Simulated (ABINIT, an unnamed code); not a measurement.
# HfO2 (P-3m1): zone-centre phonons, part 2 of 3

Which modes does HfO2 (P-3m1) have at the zone centre?

ABINIT 10.8.3; DFT LDA, scalar-relativistic, plane waves, PseudoDojo norm-conserving pseudopotentials.

So far. Step 4 (Relaxation): The volume changes by -0.1 % in this run and stands -0.8 % from the first cell. Step 5 (Ground state): The cell stands at -0.95 GPa: the relaxation ran with a smoothed and higher cutoff and on another k mesh. The relaxed cell has a = 3.177, c = 4.558 Å (conventional setting).

The structure was built from a prototype and need not be the compound's stable phase.

### Step 7. Zone-centre response

The derivative of the wavefunctions by k comes first, since the response to a field is built on it; then the field and the displacements that symmetry doesn't supply are solved at q = 0.

It reads the wavefunctions written in step 5.

Contents of dfpt_gamma.abi:

```
ndtset 2

# common to the responses
getwfk_filepath "gso_WFK"
kptopt 2
nqpt 1
qpt 0.0 0.0 0.0
asr 0
chneut 0

# d/dk
rfelfd1 2
rfdir1 1 1 1
iscf1 -3
tolwfr1 1.0d-20

# displacements, field
rfphon2 1
rfatpol2 1 3
rfdir2 1 1 1
rfelfd2 3
getddk2 1
tolvrs2 1.0d-10
prtwf2 0

# basis, mesh and filling
ecut 36.0
ngkpt 9 9 4
nshiftk 1
shiftk 0.0 0.0 0.5
istwfk *1
occopt 1
nband 12
nstep 100
diemac 9.0
prtebands 0
prtgsr 0
useylm 1

# cell and atoms
acell 3*1.0 Angstrom
rprim 
    3.177008018 0.0 0.0
    -1.588504009 2.751369652 0.0
    0.0 0.0 4.558193813
ntypat 2
znucl 72 8
natom 3
typat 1 2 2
xred 
    0.0 0.0 0.0
    1/3 2/3 0.2071071478
    2/3 1/3 0.7928928522
pp_dirpath "./pseudo"
pseudos "Hf.upf, O.upf"
```

The run is started by

```bash
$ OMP_NUM_THREADS=1 mpirun -n 8 abinit dfpt_gamma.abi > dfpt_gamma.log
```

Numbers of over 12 decimals in the logs are rounded to 6 here.

dfpt_gamma.abo, the main output file:

```text
[banners, grids, parts of the stress and lines that vanish by symmetry left out]
- input  file    -> dfpt_gamma.abi
- output file    -> dfpt_gamma.abo
- root for input  files -> dfpt_gammai
[...]
DATASET    1 : space group P-3 m 1 (#164); Bravais hP (primitive hexag.)
[...]
nfft =       62208          nkpt =         162
[...]
DATASET    2 : space group P-3 m 1 (#164); Bravais hP (primitive hexag.)
[...]
nfft =       62208          nkpt =         162
[...]
== DATASET  1 ==================================================================
[...]
cutoff_energies: {ecut:  36.0, pawecutdg:  -1.0, }
[...]
-  8.00000   6.00000  201201                  znucl, zion, pspdat
[...]
Perturbation : derivative vs k along direction   1
[...]
-ETOT  1  -36.659756833406     -3.666E+01 3.984E-01 0.000E+00
 ETOT  2  -36.830906537917     -1.711E-01 8.514E-03 0.000E+00
 ETOT  3  -36.833881953740     -2.975E-03 1.342E-04 0.000E+00
 ETOT  4  -36.833957283030     -7.533E-05 4.936E-06 0.000E+00
 ETOT  5  -36.833959612840     -2.330E-06 2.693E-07 0.000E+00
[...]
At SCF step   16   max residual=  9.99E-21 < tolwfr=  1.00E-20 =>converged.
[...]
Perturbation : derivative vs k along direction   2
[...]
-ETOT  1  -36.660281790838     -3.666E+01 3.984E-01 0.000E+00
[...]
At SCF step   16   max residual=  9.99E-21 < tolwfr=  1.00E-20 =>converged.
[...]
Perturbation : derivative vs k along direction   3
[...]
-ETOT  1  -13.373179084837     -1.337E+01 6.125E-02 0.000E+00
[...]
At SCF step   15   max residual=  1.00E-20 < tolwfr=  1.00E-20 =>converged.
[...]
1        1       1.2092195094    0.0000000000
     1        2      -0.4188859255   -0.0000000000
     1        3       0.0000000000    0.0000000000
     2        1      -0.4188859255   -0.0000000000
     2        2       0.7255317057    0.0000000000
     2        3       0.0000000000    0.0000000000
     3        1       0.0000000000    0.0000000000
     3        2       0.0000000000    0.0000000000
     3        3       0.5950219240   -0.0000000000
[...]
== DATASET  2 ==================================================================
[...]
cutoff_energies: {ecut:  36.0, pawecutdg:  -1.0, }
[...]
Perturbation : displacement of atom   1   along direction   1
[...]
-ETOT  1   4.637910     -1.243E+03 5.197E+00 1.396E+02
[...]
At SCF step   10       vres2   =  1.98E-12 < tolvrs=  1.00E-10 =>converged.
[...]
Perturbation : displacement of atom   1   along direction   3
[...]
-ETOT  1   17.992671928025     -2.888E+03 1.075E+01 3.495E+03
[...]
At SCF step   13       vres2   =  6.63E-12 < tolvrs=  1.00E-10 =>converged.
[...]
Perturbation : displacement of atom   2   along direction   1
[...]
-ETOT  1   8.346606     -2.163E+03 1.599E+00 3.102E+03
[...]
At SCF step   12       vres2   =  4.48E-12 < tolvrs=  1.00E-10 =>converged.
[...]
Perturbation : displacement of atom   2   along direction   3
[...]
-ETOT  1   17.760328151354     -4.516E+03 1.896E+00 1.498E+04
[...]
At SCF step   14       vres2   =  1.29E-11 < tolvrs=  1.00E-10 =>converged.
[...]
Perturbation : homogeneous electric field along direction   1
[...]
-ETOT  1  -114.65243994204     -1.147E+02 1.551E+00 3.678E+03
[...]
At SCF step   12       vres2   =  9.91E-11 < tolvrs=  1.00E-10 =>converged.
[...]
Perturbation : homogeneous electric field along direction   3
[...]
-ETOT  1 -0.980045     -9.800E-01 3.326E-01 1.051E+05
[...]
ETOT 10  -19.308190043674     -5.635E-10 2.253E-11 1.241E-07
 ETOT 11  -19.308190043702     -2.824E-11 1.720E-12 9.700E-11
 At SCF step   11       vres2   =  9.70E-11 < tolvrs=  1.00E-10 =>converged.
[...]
Dielectric tensor, in cartesian coordinates,
[...]
1    5   1    5         4.7373716586        -0.0000000000
   1    5   2    5        -0.0000000000        -0.0000000000
   1    5   3    5        -0.0000000000        -0.0000000000
   2    5   1    5        -0.0000000000        -0.0000000000
   2    5   2    5         4.7373716597        -0.0000000000
   2    5   3    5        -0.0000000000        -0.0000000000
   3    5   1    5        -0.0000000000        -0.0000000000
   3    5   2    5        -0.0000000000        -0.0000000000
   3    5   3    5         2.6959707537        -0.0000000000
  Effective charges, in cartesian coordinates,
[...]
1    1   1    5         6.1054440973         0.0000000000
   2    1   1    5         0.0000000000         0.0000000000
   3    1   1    5         0.0000000000         0.0000000000
   1    2   1    5        -3.0532605646         0.0000000000
   2    2   1    5        -0.0000000000         0.0000000000
[...]
Effective charges, in cartesian coordinates,
[...]
2    5   1    3         0.0000000000         0.0000000000
   3    5   1    3         0.0000000000         0.0000000000
   1    5   2    3         0.0000000000         0.0000000000
   2    5   2    3        -3.0532606335         0.0000000000
   3    5   2    3         0.0000000000         0.0000000000
   1    5   3    3         0.0000000000         0.0000000000
   2    5   3    3         0.0000000000         0.0000000000
   3    5   3    3        -1.2482354847         0.0000000000
  Phonon wavevector (reduced coordinates) :  0.00000  0.00000  0.00000
 Phonon energies in Hartree :
[...]
Phonon frequencies in cm-1    :
-  1.229424E+00  1.229424E+00  2.946932E+00  3.030767E+02  3.030767E+02
-  4.442169E+02  5.510294E+02  5.510294E+02  5.734168E+02
  Phonon at Gamma, with non-analyticity in the
[...]
Phonon energies in Hartree :
[...]
Phonon frequencies in cm-1    :
-  1.229424E+00  1.229444E+00  2.946932E+00  3.030767E+02  4.442169E+02
-  5.510294E+02  5.510294E+02  5.734168E+02  6.708892E+02
  Phonon at Gamma, with non-analyticity in the
[...]
Phonon energies in Hartree :
[...]
Phonon frequencies in cm-1    :
-  1.229424E+00  1.229443E+00  2.946932E+00  3.030767E+02  4.442169E+02
-  5.510294E+02  5.510294E+02  5.734168E+02  6.708892E+02
  Phonon at Gamma, with non-analyticity in the
[...]
Phonon energies in Hartree :
[...]
Phonon frequencies in cm-1    :
-  1.229424E+00  1.229424E+00  2.946933E+00  3.030767E+02  3.030767E+02
-  5.500329E+02  5.510294E+02  5.510294E+02  5.734168E+02
[...]
fcart2     0.0000000000E+00  0.0000000000E+00  0.0000000000E+00
           strten2     0.0000000000E+00  0.0000000000E+00  0.0000000000E+00
================================================================================
```

Numbers from this step:

```
miss of the charge sum rule                                       : 0.001077 e
largest acoustic frequency at the zone centre before the sum rule : 2.95 cm⁻¹
highest optical zone-centre mode (no LO-TO term)                  : 573.4 cm⁻¹
lowest optical zone-centre mode                                   : 303.1 cm⁻¹
mean high-frequency dielectric constant                           : 4.057
largest Born charge in size (third of the trace)                  : 4.902 e
```

Born charge (rows field, columns displacement), before the sum rule (e), principal values of the symmetric part by kind of site:

```tsv
atom	atoms with these values	low	middle	high	mean
Hf1	1	2.50	6.11	6.11	4.90
O2	2	-3.05	-3.05	-1.25	-2.45
```

In full for Hf1:

```
6.11 0.00 0.00
0.00 6.11 0.00
0.00 0.00 2.50
```

High-frequency dielectric tensor:

```
4.74 0.00 0.00
0.00 4.74 0.00
0.00 0.00 2.70
```

The acoustic modes at Γ come out as far as 3.0 cm⁻¹ from zero, where they should vanish, a small numerical error; the Born charges miss their sum rule by 0.0011 e, which is good.

### Step 8. Modes with the sum rule

anaddb reads the merged derivatives, imposes the acoustic sum rule and charge neutrality, and adds the LO-TO term along chosen directions.

Contents of anaddb.abi:

```
ddb_filepath "gamma_DDB"
output_file "anaddb.abo"
outdata_prefix "anaddb"
asr 1
chneut 1
enunit 2
eivec 1
nph1l 1
qph1l 0.0 0.0 0.0 1.0
dieflag 1
nph2l 3
qph2l 
    1.0 0.0 0.0 0.0
    0.0 0.0 1.0 0.0
    1.0 1.0 1.0 0.0
```

Contents of mrgddb.in:

```
gamma_DDB
merged
2
dfpt_gammao_DS2_DDB
gso_DDB
```

The run is started by

```bash
$ mrgddb < mrgddb.in > mrgddb.log
$ OMP_NUM_THREADS=1 anaddb anaddb.abi > anaddb.log
```

anaddb.abo, the main output file:

```text
[banners, grids, parts of the stress and lines that vanish by symmetry left out]
-outvars_anaddb: echo values of input variables ----------------------

 Flags :
[...]
Dielectric Tensor and Effective Charges
[...]
Effective charge tensors after
[...]
Phonon wavevector (reduced coordinates) :  0.00000  0.00000  0.00000
 Phonon energies in Hartree :
[...]
Phonon energies in meV     :
-  0.000000E+00  0.000000E+00  0.000000E+00  3.757504E+01  3.757504E+01
-  5.506914E+01  6.831785E+01  6.831785E+01  7.108848E+01
 Phonon frequencies in cm-1    :
-  0.000000E+00  0.000000E+00  0.000000E+00  3.030632E+02  3.030632E+02
-  4.441626E+02  5.510206E+02  5.510206E+02  5.733672E+02
 Phonon frequencies in Thz     :
-  0.000000E+00  0.000000E+00  0.000000E+00  9.085605E+00  9.085605E+00
-  1.331566E+01  1.651918E+01  1.651918E+01  1.718912E+01
 Phonon energies in Kelvin  :
-  0.000000E+00  0.000000E+00  0.000000E+00  4.360403E+02  4.360403E+02
-  6.390508E+02  7.927957E+02  7.927957E+02  8.249475E+02
[...]
-  1  0.00000000E+00  0.00000000E+00  1.61437883E-03
-     0.00000000E+00  0.00000000E+00  0.00000000E+00
-  2  0.00000000E+00  0.00000000E+00  1.61437880E-03
-     0.00000000E+00  0.00000000E+00  0.00000000E+00
-  3  0.00000000E+00  0.00000000E+00  1.61437880E-03
-     0.00000000E+00  0.00000000E+00  0.00000000E+00
[...]
-  1  0.00000000E+00 -1.61437880E-03  0.00000000E+00
-     0.00000000E+00  0.00000000E+00  0.00000000E+00
-  2  0.00000000E+00 -1.61437891E-03  0.00000000E+00
-     0.00000000E+00  0.00000000E+00  0.00000000E+00
-  3  0.00000000E+00 -1.61437891E-03  0.00000000E+00
-     0.00000000E+00  0.00000000E+00  0.00000000E+00
[...]
-  1  1.61437881E-03  0.00000000E+00  0.00000000E+00
-     0.00000000E+00  0.00000000E+00  0.00000000E+00
-  2  1.61437891E-03  0.00000000E+00  0.00000000E+00
-     0.00000000E+00  0.00000000E+00  0.00000000E+00
-  3  1.61437891E-03  0.00000000E+00  0.00000000E+00
-     0.00000000E+00  0.00000000E+00  0.00000000E+00
[...]
-  1  0.00000000E+00 -6.83542272E-04  0.00000000E+00
-     0.00000000E+00  0.00000000E+00  0.00000000E+00
[...]
-     0.00000000E+00  0.00000000E+00  0.00000000E+00
[...]
-     0.00000000E+00  0.00000000E+00  0.00000000E+00
[...]
-     0.00000000E+00  0.00000000E+00  0.00000000E+00
[...]
-     0.00000000E+00  0.00000000E+00  0.00000000E+00
[...]
-     1         -0.000000    -0.000000     0.000000     0.000000
-     2         -0.000000     0.000000     0.000000     0.000000
-     3         -0.000000    -0.000000    -0.000000     0.000000
-     4          0.000008    -5.051044    -0.000000     5.051044
-     5          5.051044     0.000008    -0.000000     5.051044
[...]
-     7         -0.000000     0.000000     0.000000     0.000000
-     8         -0.000000    -0.000000     0.000000     0.000000
[...]
-   1     Real    0.0000E+00  0.0000E+00  0.0000E+00  0.0000E+00  0.0000E+00  0.0000E+00  0.0000E+00
[...]
-   2     Real    0.0000E+00  0.0000E+00  0.0000E+00  0.0000E+00  0.0000E+00  0.0000E+00  0.0000E+00
[...]
-   3     Real    0.0000E+00  0.0000E+00  0.0000E+00  0.0000E+00  0.0000E+00  0.0000E+00  0.0000E+00
[...]
-   4     Real    0.0000E+00  7.5371E-04  0.0000E+00 -1.1431E-09  0.0000E+00  0.0000E+00  7.5371E-04
[...]
-   5     Real    7.5371E-04  0.0000E+00  0.0000E+00  1.1431E-09  0.0000E+00  0.0000E+00  7.5371E-04
[...]
-   7     Real    0.0000E+00  0.0000E+00  0.0000E+00  0.0000E+00  0.0000E+00  0.0000E+00  0.0000E+00
[...]
-   8     Real    0.0000E+00  0.0000E+00  0.0000E+00  0.0000E+00  0.0000E+00  0.0000E+00  0.0000E+00
[...]
Phonon at Gamma, with non-analyticity in the
[...]
Phonon energies in Hartree :
[...]
Phonon energies in meV     :
-  0.000000E+00  0.000000E+00  0.000000E+00  3.757504E+01  5.506914E+01
[...]
Phonon frequencies in cm-1    :
-  0.000000E+00  0.000000E+00  0.000000E+00  3.030632E+02  4.441626E+02
[...]
Phonon frequencies in Thz     :
-  0.000000E+00  0.000000E+00  0.000000E+00  9.085605E+00  1.331566E+01
[...]
Phonon energies in Kelvin  :
-  0.000000E+00  0.000000E+00  0.000000E+00  4.360403E+02  6.390508E+02
[...]
Phonon at Gamma, with non-analyticity in the
[...]
Phonon energies in Hartree :
[...]
Phonon energies in meV     :
-  0.000000E+00  0.000000E+00  0.000000E+00  3.757504E+01  3.757504E+01
[...]
Phonon frequencies in cm-1    :
-  0.000000E+00  0.000000E+00  0.000000E+00  3.030632E+02  3.030632E+02
[...]
Phonon frequencies in Thz     :
-  0.000000E+00  0.000000E+00  0.000000E+00  9.085605E+00  9.085605E+00
[...]
Phonon energies in Kelvin  :
-  0.000000E+00  0.000000E+00  0.000000E+00  4.360403E+02  4.360403E+02
[...]
Phonon at Gamma, with non-analyticity in the
[...]
Phonon energies in Hartree :
[...]
Phonon energies in meV     :
-  0.000000E+00  0.000000E+00  0.000000E+00  3.757504E+01  5.339931E+01
[...]
Phonon frequencies in cm-1    :
-  0.000000E+00  0.000000E+00  0.000000E+00  3.030632E+02  4.306945E+02
[...]
Phonon frequencies in Thz     :
-  0.000000E+00  0.000000E+00  0.000000E+00  9.085605E+00  1.291190E+01
[...]
Phonon energies in Kelvin  :
-  0.000000E+00  0.000000E+00  0.000000E+00  4.360403E+02  6.196733E+02
[...]
-  2  1.61437887E-03  0.00000000E+00  0.00000000E+00
-     0.00000000E+00  0.00000000E+00  0.00000000E+00
-  3  1.61437887E-03  0.00000000E+00  0.00000000E+00
-     0.00000000E+00  0.00000000E+00  0.00000000E+00
[...]
-  1  0.00000000E+00  0.00000000E+00  0.00000000E+00
-     0.00000000E+00  0.00000000E+00  0.00000000E+00
-  2  0.00000000E+00  4.14050299E-03  0.00000000E+00
-     0.00000000E+00  0.00000000E+00  0.00000000E+00
-  3  0.00000000E+00 -4.14050299E-03  0.00000000E+00
-     0.00000000E+00  0.00000000E+00  0.00000000E+00
[...]
-  1  0.00000000E+00  0.00000000E+00  0.00000000E+00
-     0.00000000E+00  0.00000000E+00  0.00000000E+00
-  2  4.14050299E-03  0.00000000E+00  0.00000000E+00
-     0.00000000E+00  0.00000000E+00  0.00000000E+00
-  3 -4.14050299E-03  0.00000000E+00  0.00000000E+00
-     0.00000000E+00  0.00000000E+00  0.00000000E+00
[...]
Direction                     Dielectric constant
[...]
0.00000   0.00000   1.00000      4.13332090
   1.00000   1.00000   1.00000     16.85206538
-
```

Numbers from this step:

| Quantity | Value |
| --- | --- |
| mean static dielectric constant | 16.85 |
| highest mode moved by the LO-TO term | 670.8 cm⁻¹ |

No LO-TO term; unit eigenvectors of the mass-weighted matrix, from anaddb's displacements. The modes at Γ (shares of kinetic energy by element, %):

```tsv
mode	frequency (cm⁻¹)	Hf %	O %
1	0.0	85	15
2	0.0	85	15
3	0.0	85	15
4	303.1	15	85
5	303.1	15	85
6	444.2	15	85
7	551.0	0	100
8	551.0	0	100
9	573.4	0	100
```

Displacements in mode 5 (303.1 cm⁻¹), the largest set to 1:
```
Hf1  0.18  0.00  0.00
O2  -1.00  0.00  0.00
O3  -1.00  0.00  0.00
```

Displacements in mode 9 (573.4 cm⁻¹), the largest set to 1:
```
Hf1  0.00  0.00  0.00
O2   0.00  0.00  1.00
O3   0.00  0.00 -1.00
```

Static dielectric tensor (ions relaxed, fixed cell):

```
23.21  0.00  0.00
 0.00 23.21  0.00
 0.00  0.00  4.13
```

The rule moves no optical mode by more than 0.1 cm⁻¹.

(Part 2 of 3 ends here.)

[Host names and launcher messages were left out of these logs when they were recorded.]

[Logs are printed without paths, hosts, clocks, repeated set-up lines and the standing remarks that a program may print on its own settings, such as how far it seeks lower states.]

[Hosts, paths, dates, database ids (printed as entryN), source tags and the programs' standing remarks are cut or masked in the printed files.]
